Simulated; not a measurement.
## BiBr3 (model cell, started as ReO3 type): from the cell to its phonons

Aim: the vibrations of BiBr3 (model cell, started as ReO3 type), their spectra, and whether the structure is stable.

Main program and level: unnamed code; DFT PBEsol, scalar-relativistic, plane waves, PAW.

The structure was built from a prototype and need not be the compound's stable phase.

**1. Set-up**

The structure is cubic, space group Pm-3m (No. 221). The conventional cell has a = 5.801 Å, b = 5.801 Å, c = 5.801 Å, α = 90.00°, β = 90.00°, γ = 90.00°. Nearest to Bi lie 6 Br at 2.90 Å. Br has 2 Bi at 2.90 Å nearest. Farther neighbours and most contacts between anions are not listed.

**2. Relaxation, k-mesh 4×4×4**

The cell and atoms are relaxed, since residual forces and stress would shift the frequencies.

input.yaml

```yaml
crystal:
  lattice:
    - [5.8006, 0.0, 0.0]
    - [0.0, 5.8006, 0.0]
    - [0.0, 0.0, 5.8006]
  atoms:
    - { symbol: Bi, position: [0.0, 0.0, 0.0] }
    - { symbol: Br, position: [0.5, 0.0, 0.0] }
    - { symbol: Br, position: [0.0, 0.5, 0.0] }
    - { symbol: Br, position: [0.0, 0.0, 0.5] }
kpoints:
  mp_grid: { grid: [4, 4, 4] }
hamiltonian:
  xc: pbesol
scf:
  occupations: { method: gaussian, width: 0.02 }
output:
  forces: true
  stress: true
  eigenvalues: true
  write_density: true
  write_potential: true
  elf: true
  volumetric_format: npy
relax:
  adjacent_minimum: "off"
  f_tol: 0.005
  max_steps: 80
  cell: { stress_tol: 0.05 }
```

Command:

```bash
$ dft run input.yaml --threads 4 --pin off --max-ram 7168MiB --backend cpu --events-out ev --progress --plain --runs-dir out
```

Numbers of over 12 decimals in the logs are rounded to 6 here.

The log of the run:

```text
Engine: dft, aarch64-unknown-linux-gnu
Pseudopotentials: kind: paw
Pseudopotential: Bi, paw, valence charge 15, recommended cutoff 420 eV (normal), Bi.paw
Pseudopotential: Br, paw, valence charge 7, recommended cutoff 420 eV (normal), Br.paw
Functional definition: PBEsol
  exchange = pbesol_x
  correlation = pbesol_c
Crystal: 4 atoms, lattice volume = 195.173 Å³
Basis set: ecut = 420 eV, 3791 PW (Γ), exchange–correlation on 80×80×80 points (8 copies of the dense FFT grid, shifted against one another)
Bands: 22, of which v1, the nominal top of the filled ones, is band 18 counted from 1 (17 counted from 0)
Symmetry: 48 space group operations
Space group: Pm-3m (ITA 221), of the structure as read, at distance tolerance 5.8e-5 Å
k-points: 10 of 64
Non-local potential: Bi, projectors of the file, l = 0: 2, l = 1: 2, l = 2: 2, l = 3: 2
Non-local potential: Br, projectors of the file, l = 0: 2, l = 1: 2, l = 2: 2
PAW form: soft (Blöchl's): semilocal exchange-correlation on the pseudo side does not see the compensation charge
PAW frozen core: Bi, regenerated for the run's functional, and the local potential with it (the file was generated under x = pbe(κ = 0.804, μ = 0.219515), c = pbe(β = 0.066725))
PAW frozen core: Br, regenerated for the run's functional, and the local potential with it (the file was generated under x = pbe(κ = 0.804, μ = 0.219515), c = pbe(β = 0.066725))
PAW one-centre angular grid: Bi, 590 points (default); XC on 64 Gauss nodes
PAW one-centre angular grid: Br, 110 points (default); XC on 64 Gauss nodes
Initial density: superposition of atomic densities (neutral atoms: chi_scale 0, normalization atom), corrected by the library's trained network
Initial wavefunctions: pseudopotential atomic-orbital guess
Functional: x = pbesol(κ = 0.804, μ = 0.123457), c = pbesol(β = 0.046)
SCF iter   1: F=—  HF=-20453.611330 eV  |F-HF|=—  |Δ(HF+E_count)|=         —  Δρ=1.36e-3  dr2=6.10e-3  ethr=1.77e-3  ⟨swp⟩=8.4  Hψ=1288  notcnv=0
preconditioner: auto → Resta (q_TF=auto, 2.058 Å⁻¹)  ε∞=3.2  [insulator: Δε(μ)=0.784 eV  Ē_g=9.178 eV  σ=0.020 eV  W_gap=1.00  n_scr=26 (ndim 8)  ℏωp=13.6 eV  f_vac=0.285  D(μ)=0.00/eV (n_scr^D=0)  ε∞_Penn≈3.2  vacuum switching on, ρ_ref=6.1e-3 e/Å³]
SCF iter   2: F=—  HF=-20453.613716 eV  |F-HF|=—  |Δ(HF+E_count)|=   2.39e-3  Δρ=8.09e-4  dr2=2.22e-3  ethr=1.70e-5  ⟨swp⟩=3.8  Hψ=570  notcnv=0
SCF iter   3: F=—  HF=-20453.615741 eV  |F-HF|=—  |Δ(HF+E_count)|=   2.03e-3  Δρ=3.40e-4  dr2=1.70e-4  ethr=6.16e-6  ⟨swp⟩=3.5  Hψ=455  notcnv=0
SCF iter   4: F=—  HF=-20453.615702 eV  |F-HF|=—  |Δ(HF+E_count)|=   3.97e-5  Δρ=1.18e-4  dr2=2.85e-5  ethr=4.73e-7  ⟨swp⟩=2.0  Hψ=414  notcnv=0
SCF iter   5: F=—  HF=-20453.615714 eV  |F-HF|=—  |Δ(HF+E_count)|=   1.28e-5  Δρ=1.63e-5  dr2=7.71e-7  ethr=7.93e-8  ⟨swp⟩=3.0  Hψ=433  notcnv=0
SCF iter   6: F=—  HF=-20453.615716 eV  |F-HF|=—  |Δ(HF+E_count)|=   1.24e-6  Δρ=7.62e-6  dr2=1.34e-7  ethr=2.78e-10  ⟨swp⟩=13.6  Hψ=1959  notcnv=0
SCF iter   7: F=-20453.615716 eV  HF=-20453.615716 eV  |F-HF|=9.63e-9  |Δ(HF+E_count)|=   3.05e-8  Δρ=3.17e-6  dr2=1.83e-8  ethr=2.78e-10  ⟨swp⟩=9.5  Hψ=1580  notcnv=0
SCF 1 converged in 7 iterations: F = -20453.615716 eV  dr2 = 1.83e-8
  greatest PAW one-centre occupation: 0.990 electrons in one spin orbital (limit 2), on the Bi atom at site 0 (counted from 0), in its partial waves of l = 2
relax step   1: F+E_penalty+E_count = -20453.61571575 eV  Δ(F+E_penalty+E_count) = +0.000e0 eV  max|allowed force component| = 5.781e-30 eV/Å  Δτ_max = 0.0000 Å  P = -1.756 GPa  Ω = 195.173 Å³  (7 SCF iters, dr2 threshold 1.00e-7 eV, accepted)
Crystal: 4 atoms, lattice volume = 182.114 Å³
Basis set: ecut = 420 eV, 3575 PW (Γ), exchange–correlation on 80×80×80 points (8 copies of the dense FFT grid, shifted against one another)
Initial density: handed on by an earlier stage of this run
Initial wavefunctions: those handed on with the density
iter 1 solved again at ethr=3.12e-5 eV; its pass at ethr=3.10e-3 eV (dr2=1.12e-2 eV) is discarded
SCF iter   1: F=—  HF=-20453.700346 eV  |F-HF|=—  |Δ(HF+E_count)|=         —  Δρ=1.46e-3  dr2=1.05e-2  ethr=3.12e-5  ⟨swp⟩=2.4  Hψ=1555  notcnv=0
preconditioner: auto → Resta (q_TF=auto, 2.082 Å⁻¹)  ε∞=3.2  [insulator: Δε(μ)=0.573 eV  Ē_g=9.504 eV  σ=0.020 eV  W_gap=1.00  n_scr=26 (ndim 8)  ℏωp=14.0 eV  f_vac=0.266  D(μ)=0.00/eV (n_scr^D=0)  ε∞_Penn≈3.2]
SCF iter   2: F=—  HF=-20453.696990 eV  |F-HF|=—  |Δ(HF+E_count)|=   3.36e-3  Δρ=7.84e-4  dr2=2.03e-3  ethr=2.90e-5  ⟨swp⟩=3.4  Hψ=405  notcnv=0
SCF iter   3: F=—  HF=-20453.696300 eV  |F-HF|=—  |Δ(HF+E_count)|=   6.90e-4  Δρ=1.90e-4  dr2=1.54e-4  ethr=5.63e-6  ⟨swp⟩=2.8  Hψ=369  notcnv=0
SCF iter   4: F=—  HF=-20453.696296 eV  |F-HF|=—  |Δ(HF+E_count)|=   4.09e-6  Δρ=5.16e-5  dr2=9.94e-6  ethr=4.29e-7  ⟨swp⟩=2.9  Hψ=433  notcnv=0
SCF iter   5: F=—  HF=-20453.696299 eV  |F-HF|=—  |Δ(HF+E_count)|=   2.89e-6  Δρ=9.57e-6  dr2=4.80e-7  ethr=2.76e-8  ⟨swp⟩=2.0  Hψ=302  notcnv=0
SCF iter   6: F=-20453.696298 eV  HF=-20453.696298 eV  |F-HF|=7.43e-8  |Δ(HF+E_count)|=   6.81e-7  Δρ=2.35e-6  dr2=2.05e-8  ethr=1.11e-9  ⟨swp⟩=13.4  Hψ=1828  notcnv=0
SCF 2 converged in 6 iterations: F = -20453.696298 eV  dr2 = 2.05e-8
relax step   2: F+E_penalty+E_count = -20453.69629842 eV  Δ(F+E_penalty+E_count) = -8.058e-2 eV  max|allowed force component| = 4.566e-30 eV/Å  Δτ_max = 0.0000 Å  P = -0.079 GPa  Ω = 182.114 Å³  energy of the carried Pulay correction = +1.070e-3 eV  (6 SCF iters, dr2 threshold 4.00e-7 eV, accepted)
Crystal: 4 atoms, lattice volume = 181.545 Å³
iter 1 solved again at ethr=9.55e-8 eV; its pass at ethr=3.10e-3 eV (dr2=3.44e-5 eV) is discarded
SCF iter   1: F=—  HF=-20453.696545 eV  |F-HF|=—  |Δ(HF+E_count)|=         —  Δρ=6.82e-5  dr2=2.39e-5  ethr=9.55e-8  ⟨swp⟩=3.2  Hψ=1423  notcnv=0
preconditioner: auto → Resta (q_TF=auto, 2.083 Å⁻¹)  ε∞=3.2  [insulator: Δε(μ)=0.596 eV  Ē_g=9.545 eV  σ=0.020 eV  W_gap=1.00  n_scr=26 (ndim 8)  ℏωp=14.1 eV  f_vac=0.268  D(μ)=0.00/eV (n_scr^D=0)  ε∞_Penn≈3.2]
SCF iter   2: F=—  HF=-20453.696500 eV  |F-HF|=—  |Δ(HF+E_count)|=   4.46e-5  Δρ=3.69e-5  dr2=4.99e-6  ethr=6.64e-8  ⟨swp⟩=2.6  Hψ=377  notcnv=0
SCF iter   3: F=—  HF=-20453.696466 eV  |F-HF|=—  |Δ(HF+E_count)|=   3.41e-5  Δρ=8.36e-6  dr2=3.14e-7  ethr=1.39e-8  ⟨swp⟩=2.8  Hψ=365  notcnv=0
SCF iter   4: F=—  HF=-20453.696466 eV  |F-HF|=—  |Δ(HF+E_count)|=   6.70e-8  Δρ=2.43e-6  dr2=2.63e-8  ethr=8.72e-10  ⟨swp⟩=3.0  Hψ=415  notcnv=0
SCF iter   5: F=-20453.696466 eV  HF=-20453.696466 eV  |F-HF|=3.12e-9  |Δ(HF+E_count)|=   9.08e-9  Δρ=6.16e-7  dr2=1.54e-9  ethr=4.29e-11  ⟨swp⟩=9.9  Hψ=1554  notcnv=0
SCF 3 converged in 5 iterations: F = -20453.696466 eV  dr2 = 1.54e-9
relax step   3: F+E_penalty+E_count = -20453.69646593 eV  Δ(F+E_penalty+E_count) = -1.675e-4 eV  max|allowed force component| = 6.705e-30 eV/Å  Δτ_max = 0.0000 Å  P = +0.012 GPa  Ω = 181.545 Å³  energy of the carried Pulay correction = +1.118e-3 eV  (5 SCF iters, dr2 threshold 1.54e-8 eV, accepted)
Initial wavefunctions: pseudopotential atomic-orbital guess (no wavefunctions were taken with the density)
iter 1 solved again at ethr=4.16e-7 eV; its pass at ethr=3.10e-3 eV (dr2=1.50e-4 eV) is discarded
SCF iter   1: F=—  HF=-20453.695265 eV  |F-HF|=—  |Δ(HF+E_count)|=         —  Δρ=5.20e-5  dr2=8.32e-7  ethr=4.16e-7  ⟨swp⟩=3.8  Hψ=1992  notcnv=0
preconditioner: auto → Resta (q_TF=auto, 2.083 Å⁻¹)  ε∞=3.2  [insulator: Δε(μ)=0.597 eV  Ē_g=9.546 eV  σ=0.020 eV  W_gap=1.00  n_scr=26 (ndim 8)  ℏωp=14.1 eV  f_vac=0.268  D(μ)=0.00/eV (n_scr^D=0)  ε∞_Penn≈3.2]
SCF iter   2: F=—  HF=-20453.695237 eV  |F-HF|=—  |Δ(HF+E_count)|=   2.82e-5  Δρ=2.62e-5  dr2=1.93e-7  ethr=2.31e-9  ⟨swp⟩=2.2  Hψ=394  notcnv=0
SCF iter   3: F=—  HF=-20453.695237 eV  |F-HF|=—  |Δ(HF+E_count)|=   4.24e-7  Δρ=2.73e-6  dr2=3.57e-9  ethr=5.37e-10  ⟨swp⟩=2.8  Hψ=387  notcnv=0
SCF iter   4: F=—  HF=-20453.695237 eV  |F-HF|=—  |Δ(HF+E_count)|=   3.74e-9  Δρ=2.43e-7  dr2=1.60e-10  ethr=9.92e-12  ⟨swp⟩=2.0  Hψ=341  notcnv=0
SCF iter   5: F=-20453.695237 eV  HF=-20453.695237 eV  |F-HF|=4.00e-11  |Δ(HF+E_count)|=  1.60e-10  Δρ=7.34e-8  dr2=1.14e-11  ethr=1.00e-12  ⟨swp⟩=7.9  Hψ=1323  notcnv=0
SCF 4 converged in 5 iterations: F = -20453.695237 eV  dr2 = 1.14e-11
relax step   4: F+E_penalty+E_count = -20453.69523724 eV  Δ(F+E_penalty+E_count) = +1.229e-3 eV  max|allowed force component| = 6.015e-30 eV/Å  Δτ_max = 0.0000 Å  P = +0.014 GPa  Ω = 181.545 Å³  stress off target by 1.40e-2 GPa  SCF on the basis re-selected at this cell (its energy is not comparable with the rows above)  (5 SCF iters)
basis re-selected at this cell: Δ(F+E_penalty+E_count) = +1.229e-3 eV, ΔP = +0.002 GPa vs the last step (what re-selecting the basis moved, of the pressure what is left beyond the Pulay correction that the steps carried, after the strain that the cell walked since its last selection, with what the two solves' SCF thresholds leave and, on support functions, any second-order correction that the steps lacked; it is no m [...]
WARN: The input density's exchange-correlation potential varies sharply where the density is thin. Do not read a vacuum level from v_tot or v_xc, or from such a field of the output density. On a cell that repeats whose density bears no net charge and no dipole along the vacuum's axis use v_es (v_loc + v_h of the components); under efield.dipole_correction with no amplitude use v_es + v_field, which holds any external [...]
SCF converged after 5 iterations
Free energy (F): -20453.695237 eV
Harris-Foulkes:  -20453.695237 eV  (|F-HF|=4.00e-11)
Internal energy: -20453.695237 eV  (E = F + TS)
E sigma→0 (E₀):  -20453.695237 eV
Fermi energy:    1.216115 eV
--- Per-component energies (eV) ---
  E_band       = -339.401982
  E_kinetic    = 699.507997
  E_local      = -3444.714351  (includes V_loc(G=0)·N_el)
  E_nonlocal   = 776.945685
  E_hartree    = 1202.750068
  E_xc         = -933.815824
  E_vxc        = -453.953599  (∫ρ·V_xc dr)
  E_paw        = -17118.052864  (= ΣΔE_a)
  E_vpaw       = -322.687390  (= ΣTr[D̂ρ^β])
  E_aug_tail   = -0.000433  (compensation charges beyond the density's cutoff)
  E_ewald      = -1636.682079
  E_core_change = 0.366563  (= ΣΔE_core)
  E_smearing   = -0.000000  (= −TS)
  E_closure    = -0.000000  (closes the sum)
  Σ components = -20453.695237   (vs F -20453.695237, Δ=0.00e0)
--- Forces (eV/Å), atoms counted from 1 ---
  atom   1  Bi     0.00000000    -0.00000000     0.00000000
  atom   2  Br     0.00000000    -0.00000000    -0.00000000
  atom   3  Br    -0.00000000     0.00000000     0.00000000
  atom   4  Br    -0.00000000    -0.00000000     0.00000000
  max |Σ_I F_I| component: 9.60e-30 eV/Å
--- Stress (GPa, compression-positive) ---
        0.013992      -0.000000      -0.000000
       -0.000000       0.013992      -0.000000
       -0.000000      -0.000000       0.013992
  P = ⅓ Tr σ = 0.0140 GPa (0.140 kbar)
--- Band table (eV; the first three rows and the last of 10) ---
  k-point 0: bands = [... 14 lower, -0.3173, -0.3008, -0.3008, -0.3008, 6.0004, 6.6541, 6.6541, 6.6541]
  k-point 1: bands = [... 14 lower, -0.3855, -0.3460, -0.3055, -0.3055, 4.6854, 6.3377, 6.3377, 6.5103]
  k-point 2: bands = [... 14 lower, -0.4122, -0.3901, -0.3021, -0.3021, 2.6454, 6.1831, 6.1831, 7.5062]
  k-point 9: bands = [... 14 lower, 0.2710, 0.2710, 0.2710, 0.9178, 1.5152, 1.5152, 1.5152, 7.2066]
--- Relaxed structure (3 steps of the walk, 3 accepted, 1 SCFs on fresh bases) ---
  F+E_penalty+E_count = -20453.69523724 eV   max|allowed force component| = 6.015e-30 eV/Å   (the final SCF, on the basis selected at the relaxed cell)
  cell:  # Å, volume = 181.5447 Å³
    - [5.662321, 0, 0]
    - [0, 5.662321, 0]
    - [0, 0, 5.662321]
  atoms:
    - { symbol: Bi, position: [0, 0, 0] }
    - { symbol: Br, position: [0.500000, 0, 0] }
    - { symbol: Br, position: [0, 0.500000, 0] }
    - { symbol: Br, position: [0, 0, 0.500000] }
```

It took 14 s on 4 threads of Arm Neoverse N1, shared host; peak memory 0.46 GiB.

The steps of the relaxation:

```csv
step,energy less that of the first step (eV),largest force component (eV/Å),pressure (GPa),volume (Å³)
1,0.0000,0.0000,-1.76,195.17
2,-0.0806,0.0000,-0.08,182.11
3,-0.0808,0.0000,0.01,181.54
4*,-0.0795,0.0000,0.01,181.54
```

Relaxation steps marked * repeat the geometry before them on a plane-wave basis chosen anew for their cell, so energy and pressure can jump there.

The run keeps the 48 symmetry operations that it works with, so distortions that break them were not tested.

```csv
"conventional cell, symmetrised",before,after,change
a (Å),5.801,5.662,-2.4 %
b (Å),5.801,5.662,-2.4 %
c (Å),5.801,5.662,-2.4 %
volume (Å³/atom),48.79,45.39,-7.0 %
```

Final coordinates:

```xyz
4
Lattice="5.6623 0.0000 0.0000 0.0000 5.6623 0.0000 0.0000 0.0000 5.6623" Properties=species:S:1:pos:R:3 pbc="T T T"
Bi    0.0000    0.0000    0.0000
Br    2.8312    0.0000    0.0000
Br    0.0000    2.8312    0.0000
Br    0.0000    0.0000    2.8312
```

Numbers from this step:

* pressure: 0.01399 GPa
* gap on the k-mesh: 0.5974 eV
* volume per atom: 45.39 Å³
* direct gap on mesh: 0.5974 eV

Valence density in the ac plane at fractional y = 0.000, with atoms of Bi and Br within 0.2 Å of it. It is the smooth field of the valence electrons, not physical close to the nuclei.

Values in e/Å³, 16 rows by 16 columns, each cell a mean:
```
6.6 4.5 1.6 0.4 0.3 0.6 1.0 0.8 0.6 1.0 0.9 0.4 0.3 0.7 2.8 5.7
3.4 2.1 0.7 0.3 0.2 0.4 0.8 1.1 1.1 1.0 0.6 0.3 0.2 0.4 1.2 2.8
0.9 0.6 0.3 0.1 0.1 0.2 0.4 0.6 0.6 0.5 0.3 0.1 0.1 0.2 0.4 0.7
0.3 0.3 0.2 0.1 0.1 0.1 0.1 0.2 0.2 0.2 0.1 0.1 0.1 0.1 0.2 0.3
0.5 0.4 0.2 0.1 0.0 0.0 0.0 0.1 0.1 0.0 0.0 0.0 0.1 0.1 0.3 0.4
1.0 0.8 0.4 0.2 0.1 0.0 0.0 0.0 0.0 0.0 0.0 0.0 0.1 0.3 0.6 0.9
0.8 1.1 0.8 0.3 0.1 0.0 0.0 0.0 0.0 0.0 0.0 0.0 0.2 0.5 1.0 1.0
0.3 0.9 1.0 0.4 0.1 0.0 0.0 0.0 0.0 0.0 0.0 0.1 0.2 0.6 1.1 0.6
0.5 1.0 0.9 0.4 0.1 0.0 0.0 0.0 0.0 0.0 0.0 0.1 0.2 0.6 1.1 0.8
1.0 1.0 0.6 0.2 0.1 0.0 0.0 0.0 0.0 0.0 0.0 0.0 0.1 0.4 0.8 1.0
0.7 0.5 0.3 0.1 0.1 0.0 0.0 0.0 0.0 0.0 0.0 0.0 0.1 0.2 0.4 0.6
0.3 0.3 0.2 0.1 0.0 0.1 0.1 0.1 0.1 0.1 0.1 0.0 0.1 0.1 0.2 0.3
0.5 0.4 0.2 0.1 0.1 0.1 0.2 0.4 0.4 0.3 0.2 0.1 0.1 0.1 0.3 0.4
2.0 1.2 0.5 0.2 0.2 0.3 0.6 0.9 1.0 0.8 0.4 0.2 0.2 0.3 0.7 1.6
5.3 3.5 1.2 0.4 0.3 0.5 1.0 1.0 0.9 1.1 0.8 0.4 0.3 0.6 2.1 4.5
7.6 5.3 2.0 0.5 0.3 0.7 1.0 0.5 0.3 0.8 1.0 0.5 0.3 0.9 3.4 6.6
```
Columns run along a (5.7 Å), rows up along c (5.7 Å). Atoms in or near the plane, at fractional coordinates: Bi at (0.00, 0.00), Br at (0.50, 0.00), Br at (0.00, 0.50).

ELF in the ac plane at fractional y = 0.000, with atoms of Bi and Br within 0.2 Å of it. It is the smooth field of the valence electrons, not physical close to the nuclei.

Values, 16 rows by 16 columns, each cell a mean:
```
0.13 0.24 0.42 0.31 0.39 0.75 0.69 0.21 0.10 0.40 0.80 0.60 0.30 0.38 0.37 0.15
0.33 0.41 0.40 0.26 0.31 0.69 0.84 0.77 0.72 0.82 0.81 0.52 0.24 0.32 0.43 0.37
0.39 0.36 0.28 0.17 0.19 0.53 0.79 0.87 0.88 0.85 0.71 0.35 0.15 0.21 0.32 0.38
0.31 0.28 0.21 0.11 0.08 0.24 0.57 0.74 0.77 0.69 0.43 0.13 0.08 0.15 0.24 0.30
0.62 0.57 0.45 0.25 0.07 0.05 0.19 0.41 0.47 0.32 0.10 0.04 0.13 0.35 0.52 0.60
0.78 0.82 0.78 0.61 0.26 0.04 0.02 0.07 0.09 0.04 0.02 0.10 0.43 0.71 0.81 0.80
0.23 0.63 0.87 0.80 0.55 0.14 0.02 0.01 0.01 0.01 0.04 0.32 0.69 0.85 0.82 0.40
0.02 0.36 0.86 0.85 0.67 0.27 0.03 0.00 0.00 0.01 0.09 0.47 0.77 0.88 0.72 0.10
0.07 0.47 0.86 0.83 0.63 0.21 0.02 0.00 0.00 0.01 0.07 0.41 0.74 0.87 0.77 0.21
0.58 0.78 0.84 0.72 0.40 0.07 0.01 0.02 0.03 0.02 0.02 0.19 0.57 0.79 0.84 0.69
0.76 0.73 0.64 0.41 0.12 0.03 0.07 0.21 0.27 0.14 0.04 0.05 0.24 0.53 0.69 0.75
0.40 0.36 0.26 0.13 0.05 0.12 0.40 0.63 0.67 0.55 0.26 0.07 0.08 0.19 0.31 0.39
0.33 0.29 0.22 0.13 0.13 0.41 0.72 0.83 0.85 0.80 0.61 0.25 0.11 0.17 0.26 0.31
0.41 0.42 0.35 0.22 0.26 0.64 0.84 0.86 0.86 0.87 0.78 0.45 0.21 0.28 0.40 0.42
0.18 0.33 0.42 0.29 0.36 0.73 0.78 0.47 0.36 0.63 0.82 0.57 0.28 0.36 0.41 0.24
0.28 0.18 0.41 0.33 0.40 0.76 0.58 0.07 0.02 0.23 0.78 0.62 0.31 0.39 0.33 0.13
```
Columns run along a (5.7 Å), rows up along c (5.7 Å). Atoms in or near the plane, at fractional coordinates: Bi at (0.00, 0.00), Br at (0.50, 0.00), Br at (0.00, 0.50).

Electrostatic potential energy in the ac plane at fractional y = 0.000, with atoms of Bi and Br within 0.2 Å of it. With pseudopotentials it is smooth inside the atoms' cores, unlike the true potential.

Ten even steps from '_' (-78 eV) to '@' (8 eV), each cell a mean:
```
____++%%@@%%==____..**%%%%##::__
::==##%%@@@@##==--++%%@@@@%%++::
**##%%@@@@@@@@%%%%%%@@@@@@%%%%##
%%%%@@@@@@@@@@@@@@@@@@@@@@@@@@%%
%%@@@@@@@@@@@@@@@@@@@@@@@@@@@@%%
++##@@@@@@@@@@@@@@@@@@@@@@@@%%**
..--##@@@@@@@@@@@@@@@@@@@@%%++..
__..**@@@@@@@@@@@@@@@@@@@@%%--__
__..**@@@@@@@@@@@@@@@@@@@@%%==__
--++%%@@@@@@@@@@@@@@@@@@@@@@##==
%%%%@@@@@@@@@@@@@@@@@@@@@@@@@@%%
%%@@@@@@@@@@@@@@@@@@@@@@@@@@@@@@
%%%%%%@@@@@@@@@@@@@@@@@@@@@@%%%%
==**##%%@@@@%%****##@@@@@@%%##++
__..**%%@@%%++....--##@@%%##==__
____==%%%%%%--____..++%%%%**::__
```
Columns run along a (5.7 Å; values clipped at the 3rd and 97th percentile), rows up along c (5.7 Å). Atoms in or near the plane, at fractional coordinates: Bi at (0.00, 0.00), Br at (0.50, 0.00), Br at (0.00, 0.50).

In this step the volume went from 48.79 to 45.39 Å³/atom.

[end of part 1 of 2]

[Logs are printed without paths, hosts, clocks, repeated set-up lines and the standing remarks that a program may print on its own settings, such as how far it seeks lower states.]

[Hosts, paths, dates, database ids (printed as entryN), source tags and the programs' standing remarks are cut or masked in the printed files.]
